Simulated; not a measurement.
# Calculated records

```
Screened interactions in TiS2 (1H sheet)
1.0
    -2.89431    1.67103    0.00000
     0.00000   -3.34206    0.00000
     0.00000    0.00000   30.00174
Ti S
1 2
Direct
  0.00000 0.00000 0.31316
  0.33333 0.66667 0.36343
  0.33333 0.66667 0.26290
# method: DFT, PBE, plane waves, PAW (and 1 further level or step)
# program: unnamed code
# settings of one run: cutoff 420 eV, 12×12×1 k-mesh, smearing width 0.08 eV, default PAW, coordination {"Ti": "prismatic"}, magnetic state non-magnetic by constraint
# cost: 3 runs, 9.4 min in all on 4 threads of Arm Neoverse V1, shared host (the runs of this entry)
# notes: The structure was relaxed with PBE.
# Ti d: U 2.45 eV, U′ 1.88 eV, J 0.27 eV, bare V 12.5 eV
# Ti d + anion p: U 9.31 eV, U′ 8.38 eV, J 0.46 eV, bare V 16.7 eV
# method: constrained RPA on non-magnetic PBE, 6×6×1 mesh, static; search for lower states off
```

[Paths, hosts, dates, memory and timing lines, banners, echoed tables and standing remarks are left out of the program output.]

[Logs are printed without paths, hosts, clocks, repeated set-up lines and the standing remarks that a program may print on its own settings, such as how far it seeks lower states.]

[Runs of the session that timed out or met a known fault of the program may be left out.]

[Hosts, paths, dates, database ids (printed as entryN), source tags and the programs' standing remarks are cut or masked in the printed files.]
